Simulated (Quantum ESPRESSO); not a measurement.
# Band extrema and thermoelectric coefficients of Al3GaN4 (ordered alloy, x = 0.25, cubic ordering, run in its primitive cell, cell built by hand), part 2 of 8

Wanted: the gap, valleys, effective masses and constant-relaxation-time transport of Al3GaN4 (ordered alloy, x = 0.25, cubic ordering, run in its primitive cell, cell built by hand).

Quantum ESPRESSO 7.5; DFT PBEsol, scalar-relativistic, plane waves, GBRV ultrasoft pseudopotentials.

So far, gap on the ground-state mesh (eV): step 2 (a first look on a coarse mesh) 3.22.

The structure was built from a prototype and need not be the compound's stable phase.

**3. Relaxing the structure**

Gaps and masses hang on the geometry, which is therefore relaxed at this level first.

Input file relax.in:

```
 &control
    calculation='vc-relax',
    prefix='x',
    outdir='./tmp',
    pseudo_dir='./pseudo',
    tprnfor=.true.,
    tstress=.true.,
    forc_conv_thr=2.0d-05,
    etot_conv_thr=1.0d-07,
    nstep=40,
 /
 &system
    ibrav=0,
    nat=8,
    ntyp=3,
    ecutwfc=45.0,
    ecutrho=270.0,
    occupations='fixed',
    nbnd=26,
 /
 &electrons
    conv_thr=1.0d-11,
    mixing_beta=0.7,
    electron_maxstep=100,
 /
 &ions
 /
 &cell
    press_conv_thr=0.1,
 /
ATOMIC_SPECIES
 Ga     69.7230  Ga.upf
 Al     26.9815  Al.upf
 N      14.0070  N.upf
CELL_PARAMETERS angstrom
     4.410000000    0.000000000    0.000000000
     0.000000000    4.410000000    0.000000000
     0.000000000    0.000000000    4.410000000
ATOMIC_POSITIONS crystal
 Ga     0.000000000   0.000000000   0.000000000
 Al     0.000000000   0.500000000   0.500000000
 Al     0.500000000   0.000000000   0.500000000
 Al     0.500000000   0.500000000   0.000000000
 N      0.250000000   0.250000000   0.250000000
 N      0.250000000   0.750000000   0.750000000
 N      0.750000000   0.250000000   0.750000000
 N      0.750000000   0.750000000   0.250000000
K_POINTS automatic
 4 4 4 0 0 0
```

Command:

```bash
$ OMP_NUM_THREADS=1 mpirun -n 8 pw.x -nk 8 -in relax.in > relax.out
```

The program printed:

```text
[banner, memory and clock lines left out]
Program PWSCF v.7.5

     Message from routine setup:
     using ibrav=0 with symmetry is DISCOURAGED, use correct ibrav instead

     G-vector sticks info

     bravais-lattice index     =            0
     lattice parameter (alat)  =       8.3337  a.u.
     unit-cell volume          =     578.7785 (a.u.)^3
     number of atoms/cell      =            8
     number of atomic types    =            3
     number of electrons       =        48.00
     number of Kohn-Sham states=           26
     kinetic-energy cutoff     =      45.0000  Ry
     charge density cutoff     =     270.0000  Ry
     scf convergence threshold =      1.0E-11
     mixing beta               =       0.7000
     number of iterations used =            8  plain     mixing
     energy convergence thresh.=      1.0E-07
     force convergence thresh. =      2.0E-05
     press convergence thresh. =      1.0E-01
     Exchange-correlation= SLA  PW   PSX  PSC
                           (   1   4  10   8   0   0   0)
     nstep                     =           40

     celldm(1)=   8.333692  celldm(2)=   0.000000  celldm(3)=   0.000000
     celldm(4)=   0.000000  celldm(5)=   0.000000  celldm(6)=   0.000000

     crystal axes: (cart. coord. in units of alat)
               a(1) = (   1.000000   0.000000   0.000000 )
               a(2) = (   0.000000   1.000000   0.000000 )
               a(3) = (   0.000000   0.000000   1.000000 )

     reciprocal axes: (cart. coord. in units 2 pi/alat)
               b(1) = (  1.000000  0.000000  0.000000 )
               b(2) = (  0.000000  1.000000  0.000000 )
               b(3) = (  0.000000  0.000000  1.000000 )

     PseudoPot. # 1 for Ga read from file:
     ./pseudo/Ga.upf
     Pseudo is Ultrasoft + core correction, Zval = 19.0
     Using radial grid of  871 points,  6 beta functions with:
                l(1) =   0
                l(2) =   0
                l(3) =   1
                l(4) =   1
                l(5) =   2
                l(6) =   2
     Q(r) pseudized with  8 coefficients,  rinner =    1.250   1.250   1.250
                                                       1.250   1.250

     PseudoPot. # 2 for Al read from file:
     ./pseudo/Al.upf
     Pseudo is Ultrasoft + core correction, Zval =  3.0
     Using radial grid of  893 points,  3 beta functions with:
                l(1) =   0
                l(2) =   1
                l(3) =   2
     Q(r) pseudized with  8 coefficients,  rinner =    0.900   0.900   0.900
                                                       0.900   0.900

     PseudoPot. # 3 for N  read from file:
     ./pseudo/N.upf
     Pseudo is Ultrasoft + core correction, Zval =  5.0
     Using radial grid of  729 points,  4 beta functions with:
                l(1) =   0
                l(2) =   0
                l(3) =   1
                l(4) =   1
     Q(r) pseudized with  8 coefficients,  rinner =    0.900   0.900   0.900

     atomic species   valence    mass     pseudopotential
     Ga               19.00    69.72300     Ga( 1.00)
     Al                3.00    26.98150     Al( 1.00)
     N                 5.00    14.00700     N ( 1.00)

     24 Sym. Ops. (no inversion) found

   Cartesian axes

     site n.     atom                  positions (alat units)
         1        Ga     tau(   1) = (   0.0000000   0.0000000   0.0000000  )
         2        Al     tau(   2) = (   0.0000000   0.5000000   0.5000000  )
         3        Al     tau(   3) = (   0.5000000   0.0000000   0.5000000  )
         4        Al     tau(   4) = (   0.5000000   0.5000000   0.0000000  )
         5        N      tau(   5) = (   0.2500000   0.2500000   0.2500000  )
         6        N      tau(   6) = (   0.2500000   0.7500000   0.7500000  )
         7        N      tau(   7) = (   0.7500000   0.2500000   0.7500000  )
         8        N      tau(   8) = (   0.7500000   0.7500000   0.2500000  )

     number of k points=    10
                       cart. coord. in units 2pi/alat
        k(    1) = (   0.0000000   0.0000000   0.0000000), wk =   0.0312500
        k(    2) = (   0.0000000   0.0000000   0.2500000), wk =   0.1875000
        k(    3) = (   0.0000000   0.0000000  -0.5000000), wk =   0.0937500
        k(    4) = (   0.0000000   0.2500000   0.2500000), wk =   0.3750000
        k(    5) = (   0.0000000   0.2500000  -0.5000000), wk =   0.3750000
        k(    6) = (   0.0000000  -0.5000000  -0.5000000), wk =   0.0937500
        k(    7) = (   0.2500000   0.2500000   0.2500000), wk =   0.2500000
        k(    8) = (   0.2500000   0.2500000  -0.5000000), wk =   0.3750000
        k(    9) = (   0.2500000  -0.5000000  -0.5000000), wk =   0.1875000
        k(   10) = (  -0.5000000  -0.5000000  -0.5000000), wk =   0.0312500

     Dense  grid:    43387 G-vectors     FFT dimensions: (  45,  45,  45)

     Smooth grid:    23583 G-vectors     FFT dimensions: (  36,  36,  36)

     Initial potential from superposition of free atoms

     starting charge      46.9929, renormalised to      48.0000
     Starting wfcs are   40 randomized atomic wfcs

     per-process dynamical memory:    42.1 Mb

     Self-consistent Calculation

     iteration #  1     ecut=    45.00 Ry     beta= 0.70
     Davidson diagonalization with overlap
     ethr =  1.00E-02,  avg # of iterations =  2.2

     total energy              =    -514.69880669 Ry
     estimated scf accuracy    <       2.80930787 Ry

     iteration #  2     ecut=    45.00 Ry     beta= 0.70
     Davidson diagonalization with overlap
     ethr =  5.85E-03,  avg # of iterations =  2.3

     total energy              =    -515.69433458 Ry
     estimated scf accuracy    <       2.30583535 Ry

     iteration #  3     ecut=    45.00 Ry     beta= 0.70
     Davidson diagonalization with overlap
     ethr =  4.80E-03,  avg # of iterations =  2.0

     total energy              =    -516.05149540 Ry
     estimated scf accuracy    <       0.03349190 Ry

     iteration #  4     ecut=    45.00 Ry     beta= 0.70
     Davidson diagonalization with overlap
     ethr =  6.98E-05,  avg # of iterations =  4.6

     total energy              =    -516.06681544 Ry
     estimated scf accuracy    <       0.00595356 Ry

     iteration #  5     ecut=    45.00 Ry     beta= 0.70
     Davidson diagonalization with overlap
     ethr =  1.24E-05,  avg # of iterations =  4.6

     total energy              =    -516.06644892 Ry
     estimated scf accuracy    <       0.00227786 Ry

     iteration #  6     ecut=    45.00 Ry     beta= 0.70
     Davidson diagonalization with overlap
     ethr =  4.75E-06,  avg # of iterations =  2.7

[...]
l(3) =   2
     Q(r) pseudized with  8 coefficients,  rinner =    0.900   0.900   0.900
[...]
PseudoPot. # 3 for N  read from file:
     ./pseudo/N.upf
     Pseudo is Ultrasoft + core correction, Zval =  5.0
     Using radial grid of  729 points,  4 beta functions with:
                l(1) =   0
                l(2) =   0
                l(3) =   1
                l(4) =   1
     Q(r) pseudized with  8 coefficients,  rinner =    0.900   0.900   0.900

     atomic species   valence    mass     pseudopotential
     Ga               19.00    69.72300     Ga( 1.00)
     Al                3.00    26.98150     Al( 1.00)
     N                 5.00    14.00700     N ( 1.00)

     24 Sym. Ops. (no inversion) found

   Cartesian axes

     site n.     atom                  positions (alat units)
         1        Ga     tau(   1) = (   0.0000000   0.0000000   0.0000000  )
         2        Al     tau(   2) = (   0.0000000   0.4998320   0.4998320  )
         3        Al     tau(   3) = (   0.4998320   0.0000000   0.4998320  )
         4        Al     tau(   4) = (   0.4998320   0.4998320   0.0000000  )
         5        N      tau(   5) = (   0.2552316   0.2552316   0.2552316  )
         6        N      tau(   6) = (   0.2552316   0.7444325   0.7444325  )
         7        N      tau(   7) = (   0.7444325   0.2552316   0.7444325  )
         8        N      tau(   8) = (   0.7444325   0.7444325   0.2552316  )

     number of k points=    10
                       cart. coord. in units 2pi/alat
        k(    1) = (   0.0000000   0.0000000   0.0000000), wk =   0.0312500
        k(    2) = (   0.0000000   0.0000000   0.2500840), wk =   0.1875000
        k(    3) = (   0.0000000   0.0000000  -0.5001680), wk =   0.0937500
        k(    4) = (   0.0000000   0.2500840   0.2500840), wk =   0.3750000
        k(    5) = (   0.0000000   0.2500840  -0.5001680), wk =   0.3750000
        k(    6) = (   0.0000000  -0.5001680  -0.5001680), wk =   0.0937500
        k(    7) = (   0.2500840   0.2500840   0.2500840), wk =   0.2500000
        k(    8) = (   0.2500840   0.2500840  -0.5001680), wk =   0.3750000
        k(    9) = (   0.2500840  -0.5001680  -0.5001680), wk =   0.1875000
        k(   10) = (  -0.5001680  -0.5001680  -0.5001680), wk =   0.0312500

     Dense  grid:    43387 G-vectors     FFT dimensions: (  45,  45,  45)

     Smooth grid:    23583 G-vectors     FFT dimensions: (  36,  36,  36)

     Initial potential from superposition of free atoms

     starting charge      46.9929, renormalised to      48.0000
     Starting wfcs are   40 randomized atomic wfcs

     per-process dynamical memory:    52.3 Mb

     Self-consistent Calculation

[...]
total energy              =    -516.07275654 Ry
[...]
iteration #  7     ecut=    45.00 Ry     beta= 0.70
     Davidson diagonalization with overlap
     ethr =  6.09E-07,  avg # of iterations =  2.0

     total energy              =    -516.07282787 Ry
     estimated scf accuracy    <       0.00000068 Ry

     iteration #  8     ecut=    45.00 Ry     beta= 0.70
     Davidson diagonalization with overlap
     ethr =  1.43E-09,  avg # of iterations =  6.1

     total energy              =    -516.07282905 Ry
     estimated scf accuracy    <       0.00000283 Ry

     iteration #  9     ecut=    45.00 Ry     beta= 0.70
     Davidson diagonalization with overlap
     ethr =  1.43E-09,  avg # of iterations =  3.0

     total energy              =    -516.07282965 Ry
     estimated scf accuracy    <          9.2E-09 Ry

     iteration # 10     ecut=    45.00 Ry     beta= 0.70
     Davidson diagonalization with overlap
     ethr =  1.91E-11,  avg # of iterations =  3.2

     total energy              =    -516.07282965 Ry
     estimated scf accuracy    <          4.6E-09 Ry

     iteration # 11     ecut=    45.00 Ry     beta= 0.70
     Davidson diagonalization with overlap
     ethr =  9.60E-12,  avg # of iterations =  2.0

     total energy              =    -516.07282965 Ry
     estimated scf accuracy    <          4.4E-11 Ry

     iteration # 12     ecut=    45.00 Ry     beta= 0.70
     Davidson diagonalization with overlap
     ethr =  1.00E-13,  avg # of iterations =  3.9

     total energy              =    -516.07282965 Ry
     estimated scf accuracy    <          4.1E-12 Ry

     iteration # 13     ecut=    45.00 Ry     beta= 0.70
     Davidson diagonalization with overlap
     ethr =  1.00E-13,  avg # of iterations =  1.0

     total energy              =    -516.07282965 Ry
     estimated scf accuracy    <          1.4E-12 Ry

     iteration # 14     ecut=    45.00 Ry     beta= 0.70
     Davidson diagonalization with overlap
     ethr =  1.00E-13,  avg # of iterations =  1.0

     End of self-consistent calculation

          k = 0.0000 0.0000 0.0000 (  2945 PWs)   bands (ev):

[...]
k = 0.0000 0.0000 0.2501 (  2962 PWs)   bands (ev):

[...]
k = 0.0000 0.0000-0.5002 (  2906 PWs)   bands (ev):

[...]
13.3141  13.3631

          k = 0.0000 0.2501 0.2501 (  2929 PWs)   bands (ev):

[...]
12.7959  12.9584

          k = 0.0000 0.2501-0.5002 (  2938 PWs)   bands (ev):

[...]
14.0108  14.1297

          k = 0.0000-0.5002-0.5002 (  2968 PWs)   bands (ev):

[...]
15.0629  15.2655

          k = 0.2501 0.2501 0.2501 (  2950 PWs)   bands (ev):

[...]
13.2142  13.6730

          k = 0.2501 0.2501-0.5002 (  2952 PWs)   bands (ev):

[...]
-4.7847  -4.4538  -4.0751  -3.9523   2.0469   2.4810   3.0782   3.3010
     5.3421   5.4343   6.4832   6.4953   6.8485   6.8564   6.9637   7.0922
    14.0507  14.4731

          k = 0.2501-0.5002-0.5002 (  2980 PWs)   bands (ev):

   -84.1646 -84.1646 -84.1646  -6.0105  -5.9541  -5.9541  -5.4600  -4.7892
    -4.7822  -4.2046  -4.2046  -4.1644   1.7617   2.3380   2.3807   2.3807
     6.2887   6.2887   6.3228   6.3987   7.0073   7.2260   7.3102   7.3102
    14.1688  15.2513

          k =-0.5002-0.5002-0.5002 (  3016 PWs)   bands (ev):

   -84.1648 -84.1648 -84.1648  -5.9587  -5.9587  -5.9587  -5.4081  -4.7818
    -4.7818  -4.1036  -4.1036  -4.1036   1.1362   1.7628   1.7628   1.7628
     7.0722   7.0722   7.0722   7.1936   7.1936   7.4156   7.4156   7.4156
    13.2440  14.6629

     highest occupied, lowest unoccupied level (ev):     7.8116   11.1191

!    total energy              =    -516.07282965 Ry
     estimated scf accuracy    <          1.2E-15 Ry

     The total energy is the sum of the following terms:
     one-electron contribution =    -430.31873142 Ry
     hartree contribution      =     241.65179017 Ry
     xc contribution           =     -82.82060573 Ry
     ewald contribution        =    -244.58528267 Ry

     convergence has been achieved in  14 iterations

     Forces acting on atoms (cartesian axes, Ry/au):

     atom    1 type  1   force =     0.00000000    0.00000000    0.00000000
     atom    2 type  2   force =     0.00000000    0.00000000    0.00000000
     atom    3 type  2   force =     0.00000000    0.00000000    0.00000000
     atom    4 type  2   force =     0.00000000    0.00000000    0.00000000
     atom    5 type  3   force =     0.00001016    0.00001016    0.00001016
     atom    6 type  3   force =     0.00001016   -0.00001016   -0.00001016
     atom    7 type  3   force =    -0.00001016    0.00001016   -0.00001016
     atom    8 type  3   force =    -0.00001016   -0.00001016    0.00001016

     Total force =     0.000035     Total SCF correction =     0.000000

     Computing stress (Cartesian axis) and pressure

          total   stress  (Ry/bohr**3)                   (kbar)     P=       -0.00
  -0.00000002   0.00000000   0.00000000           -0.00        0.00        0.00
   0.00000000  -0.00000002   0.00000000            0.00       -0.00        0.00
   0.00000000   0.00000000  -0.00000002            0.00        0.00       -0.00

     XML data file, charge density, pseudopotentials, collected wavefunctions
```

Elapsed: 20 s, on 8 MPI ranks of Arm Neoverse V2, shared host; peak memory 0.1 GiB; 2.7 min of CPU time.

Step by step:

```
step  energy less that of the first step (eV)  largest force (eV/Å)  volume (Å³)
   1                                   0.0000                1.0431        85.77
   2                                  -0.0649                0.4757        85.82
   3                                  -0.0831                0.0244        85.62
   4                                  -0.0831                0.0009        85.68
   5                                  -0.0831                0.0005        85.68
   6                                  -0.0828                0.0005        85.68
```

```csv
"conventional cell, symmetrised",before,after,change
a (Å),4.410,4.409,-0.0 %
b (Å),4.410,4.409,-0.0 %
c (Å),4.410,4.409,-0.0 %
volume (Å³/atom),10.72,10.71,-0.1 %
```

The atoms that moved most (Å, as changes of fractional coordinates times the final cell):

```csv
atom,dx,dy,dz,length
N5,0.023,0.023,0.023,0.041
N8,-0.023,-0.023,0.023,0.041
N6,0.023,-0.023,-0.023,0.041
N7,-0.023,0.023,-0.023,0.041
```

The relaxed structure:

```cif
data_structure
_symmetry_space_group_name_H-M 'P 1'
_symmetry_Int_Tables_number 1
_cell_length_a 4.4085
_cell_length_b 4.4085
_cell_length_c 4.4085
_cell_angle_alpha 90.000
_cell_angle_beta 90.000
_cell_angle_gamma 90.000
_cell_volume 85.68
loop_
_atom_site_label
_atom_site_type_symbol
_atom_site_fract_x
_atom_site_fract_y
_atom_site_fract_z
_atom_site_occupancy
Ga1 Ga 0.00000 0.00000 0.00000 1
Al2 Al 0.00000 0.50000 0.50000 1
Al3 Al 0.50000 0.00000 0.50000 1
Al4 Al 0.50000 0.50000 0.00000 1
N5 N 0.25532 0.25532 0.25532 1
N6 N 0.25532 0.74468 0.74468 1
N7 N 0.74468 0.25532 0.74468 1
N8 N 0.74468 0.74468 0.25532 1
```

Numbers from this step:

```
free energy                  : -7021.5285 eV
energy per atom              : -877.6911 eV
volume per atom              : 10.71 Å³
pressure                     : 0 GPa
gap on the ground-state mesh : 3.307 eV
```

The relaxation ends with a largest force of 4.5e-4 eV/Å.

[end of part 2 of 8]

[Launcher and loader lines and one remark on files are left out of these logs.]

[Logs are printed without paths, hosts, clocks, repeated set-up lines and the standing remarks that a program may print on its own settings, such as how far it seeks lower states.]

[Hosts, paths, dates, database ids (printed as entryN), source tags and the programs' standing remarks are cut or masked in the printed files.]
